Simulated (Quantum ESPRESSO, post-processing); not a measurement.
# LiF, rock salt type, strained in the (001) plane: a series in biaxial strain in the plane, part 2 of 2

Aim: how the results for LiF, rock salt type, strained in the (001) plane change with biaxial strain in the plane.

Quantum ESPRESSO 7.5; plane-wave DFT, PBE, GBRV ultrasoft pseudopotentials.

So far. Step 6 (Relaxing cell and ions, -3 %):  The last row is no step: it is a fresh SCF in the final cell with a new plane-wave basis, -0 meV from the row before. Step 9 (Variable-cell relaxation, 3 %):  The last row is no step: it is a fresh SCF in the final cell with a new plane-wave basis, +0 meV from the row before.

The structure was built from a prototype and need not be the compound's stable phase.

## (12) Variable-cell relaxation, 4 %

m8.relax.in reads:

```
&control
  prefix = 'm8.relax'
  outdir = './out'
  pseudo_dir = './pseudo'
  nstep = 40
  forc_conv_thr = 0.001
  calculation = 'vc-relax'
/
&system
  ibrav = 0
  nat = 4
  ntyp = 2
  ecutwfc = 50
  ecutrho = 250
  occupations = 'fixed'
/
&electrons
  conv_thr = 1e-10
  mixing_beta = 0.6
  electron_maxstep = 120
/
&ions
/
&cell
  cell_dofree = 'z'
  press_conv_thr = 0.3
/
ATOMIC_SPECIES
  Li  6.9400  li_pbe_v1.4.uspp.F.UPF
  F   18.9984  f_pbe_v1.4.uspp.F.UPF
CELL_PARAMETERS angstrom
  2.99002426424000 0.00000000000000 0.00000000000000
  0.00000000000000 2.99002426424000 0.00000000000000
  0.00000000000000 0.00000000000000 4.06582730600000
ATOMIC_POSITIONS crystal
  Li  0.000000000000 0.000000000000 0.000000000000
  F   0.500000000000 0.500000000000 0.000000000000
  Li  0.500000000000 0.500000000000 0.500000000000
  F   0.000000000000 0.000000000000 0.500000000000
K_POINTS automatic
  8 8 6 0 0 0
```

On the command line:

```bash
> OMP_NUM_THREADS=1 mpirun -n 4 pw.x -nk 4 -in m8.relax.in > m8.relax.out
```

Run time: 17 s. Hardware: 4 MPI ranks of Intel Xeon Platinum 8488C (Sapphire Rapids), shared host; peak memory 0.27 GiB; 66 s of CPU time.

Step by step:

```csv
step,energy less that of the first step (eV),largest force (eV/Å),volume (Å³)
1,0.0000,0.0000,36.35
2,-0.0040,0.0000,36.14
3,-0.0076,0.0000,35.91
4,-0.0110,0.0000,35.57
5,-0.0120,0.0000,35.24
6,-0.0120,0.0000,35.28
7,-0.0119,0.0000,35.28
```

```csv
"conventional cell, symmetrised",before,after,change
a (Å),2.990,2.990,-0.0 %
b (Å),2.990,2.990,-0.0 %
c (Å),4.066,3.946,-2.9 %
volume (Å³/atom),9.09,8.82,-2.9 %
```

The relaxed structure:

```xyz
4
Lattice="2.9900 0.0000 0.0000 0.0000 2.9900 0.0000 0.0000 0.0000 3.9460" Properties=species:S:1:pos:R:3 pbc="T T T"
Li    0.0000    0.0000    0.0000
F     1.4950    1.4950    0.0000
Li    1.4950    1.4950    1.9730
F     0.0000    0.0000    1.9730
```

 The last row is no step: it is a fresh SCF in the final cell with a new plane-wave basis, +0 meV from the row before.

Read from the output:

| Quantity | Value |
| --- | --- |
| free energy | -1724.2184 eV |
| valence top, on the run's zero | 0.3338 eV |

## (13) SCF with pw.x, 4 %

m8.scf.in reads:

```
&control
  prefix = 'm8.scf'
  outdir = './out'
  pseudo_dir = './pseudo'
  calculation = 'scf'
  tprnfor = .true.
/
&system
  ibrav = 0
  nat = 4
  ntyp = 2
  ecutwfc = 40
  ecutrho = 200
  occupations = 'fixed'
  nbnd = 14
/
&electrons
  conv_thr = 1e-09
  mixing_beta = 0.6
  electron_maxstep = 120
/
ATOMIC_SPECIES
  Li  6.9400  li_pbe_v1.4.uspp.F.UPF
  F   18.9984  f_pbe_v1.4.uspp.F.UPF
CELL_PARAMETERS angstrom
  2.99002426400000 0.00000000000000 0.00000000000000
  0.00000000000000 2.99002426400000 0.00000000000000
  0.00000000000000 0.00000000000000 3.94600828100000
ATOMIC_POSITIONS crystal
  Li  0.000000000000 0.000000000000 0.000000000000
  F   0.500000000000 0.500000000000 0.000000000000
  Li  0.500000000000 0.500000000000 0.500000000000
  F   0.000000000000 0.000000000000 0.500000000000
K_POINTS automatic
  8 8 6 0 0 0
```

On the command line:

```bash
> OMP_NUM_THREADS=1 mpirun -n 4 pw.x -nk 4 -in m8.scf.in > m8.scf.out
```

The job ended after 3.6 s (4 MPI ranks; peak memory 0.24 GiB; 13 s of CPU time).

Read from the output:

- free energy: -1724.2126 eV
- valence top, on the run's zero: 0.3332 eV
- conduction bottom, on the run's zero: 8.688 eV
- gap by band count: 8.355 eV

## (14) Complex band structure, 4 %

m8.cbs.in reads:

```
&inputcond
  outdir = './out'
  prefixl = 'm8.scf'
  band_file = 'm8.cbs'
  ikind = 0
  ewind = 4.0
  epsproj = 1e-05
  nz1 = 7
  energy0 = 10.95
  denergy = -0.15
/
3
  0.00000000 0.00000000 1.00000000
  0.50000000 0.00000000 1.00000000
  0.50000000 0.50000000 1.00000000
81
```

On the command line:

```bash
> OMP_NUM_THREADS=1 mpirun -n 4 pwcond.x -in m8.cbs.in > m8.cbs.out
```

It took 25 s on 4 MPI ranks; peak memory 0.22 GiB.

K across = (0, 0) in the cell's reciprocal vectors; values within 0.0025 1/Å of each other count once, columns are sorted by size at each energy, a dash where no further value was kept. The Im kz of the slowest decaying states by energy, zero at the highest filled level of the SCF mesh:

```csv
energy (eV),decay 1 (Å⁻¹),decay 2 (Å⁻¹),decay 3 (Å⁻¹)
-1.05,1.35,1.83,2.09
-0.75,1.34,1.79,2.07
-0.45,1.33,1.75,2.05
-0.15,0.125,1.32,1.70
0.00,0.3,1.32,1.68
0.30,0.486,0.51,1.32
0.60,0.617,0.697,1.33
0.90,0.723,0.829,1.41
1.20,0.813,0.933,1.38
1.50,0.887,1.02,1.35
1.80,0.94,1.10,1.33
2.25,0.976,1.21,1.31
2.55,0.98,1.27,1.31
2.85,0.974,1.31,1.35
3.15,0.962,1.31,1.44
3.45,0.945,1.31,1.56
3.75,0.925,1.31,1.56
4.20,0.89,1.31,1.56
4.50,0.863,1.31,1.56
4.80,0.835,1.30,1.56
5.10,0.804,1.30,1.56
5.40,0.771,1.3,1.55
5.70,0.735,1.30,1.55
6.15,0.676,1.29,1.54
6.45,0.632,1.29,1.53
6.75,0.583,1.28,1.52
7.05,0.529,1.27,1.49
7.35,0.467,1.27,1.47
7.65,0.393,1.26,1.44
8.10,0.238,1.25,1.40
8.40,1.25,1.37,1.48
8.70,1.24,1.34,1.47
9.00,1.23,1.31,1.45
9.30,1.22,1.28,1.44
9.60,1.21,1.25,1.43
10.05,1.20,1.2,1.41
10.35,1.17,1.19,1.39
10.65,1.13,1.18,1.38
10.95,1.10,1.17,1.36
```

## (15) The series side by side

The series in one table, energies over the lowest:

```csv
biaxial strain in the plane,energy (eV),gap on the mesh (eV),peak of the slowest decay at Γ (1/Å),energy of that peak over the valence top (eV),"peak of the slowest decay at (1/2, 0) (1/Å)"
-4 %,0.0466,9.087,0.796,4.35,0.718
-3 %,0.0250,9.025,0.818,4.05,0.719
-2 %,0.0105,8.961,0.841,3.9,0.721
-1 %,0.0026,8.891,0.863,3.75,0.723
0 %,0.0000,8.82,0.885,3.45,0.725
1 %,0.0024,8.708,0.908,3.3,0.728
2 %,0.0090,8.59,0.931,3,0.731
3 %,0.0194,8.472,0.955,2.85,0.734
4 %,0.0331,8.355,0.98,2.4,0.737
```

## (16) By hand

Within ±2 % E = 24.3 eV × ε². With E = V M ε² for equal strain along both axes, M = 24.3/33.61 Å³ × 160.2 = 116 GPa.

## (17) Results

```yaml
gap_on_the_mesh_at_minus_4_and_at_4: 9.09, 8.35 eV
peak_of_the_slowest_decay_at_gamma_at_minus_4_and_at_4: 0.80, 0.98 1/Å
energy_of_that_peak_over_the_valence_top_at_minus_4_and_at_4: 4.35, 2.40 eV
peak_of_the_slowest_decay_at_1_over_2_0_at_minus_4_and_at_4: 0.72, 0.74 1/Å
biaxial_modulus_with_c_free: 116 GPa
```

In words: The series holds 9 members (PBE, GBRV ultrasoft). From -4 % to 4 % the gap on the mesh falls from 9.09 to 8.35 eV. From -4 % to 4 % the peak of the slowest decay at Γ rises from 0.80 to 0.98 1/Å. From -4 % to 4 % the energy of that peak over the valence top falls from 4.35 to 2.40 eV. From -4 % to 4 % the peak of the slowest decay at (1/2, 0) rises from 0.72 to 0.74 1/Å. Atoms keep their symmetric sites, so polar or tilted distortions are left out; semilocal gaps and decay constants are too small; no spin-orbit coupling; three points across.

[Logs are printed without paths, hosts, clocks, repeated set-up lines and the standing remarks that a program may print on its own settings, such as how far it seeks lower states.]

[Hosts, paths, dates, database ids (printed as entryN), source tags and the programs' standing remarks are cut or masked in the printed files.]

[Maps of the electrostatic potential energy from the unnamed code leave out the sawtooth potential of an applied field or a dipole correction, so their vacuum need not be flat; planar profiles and work functions include it.]
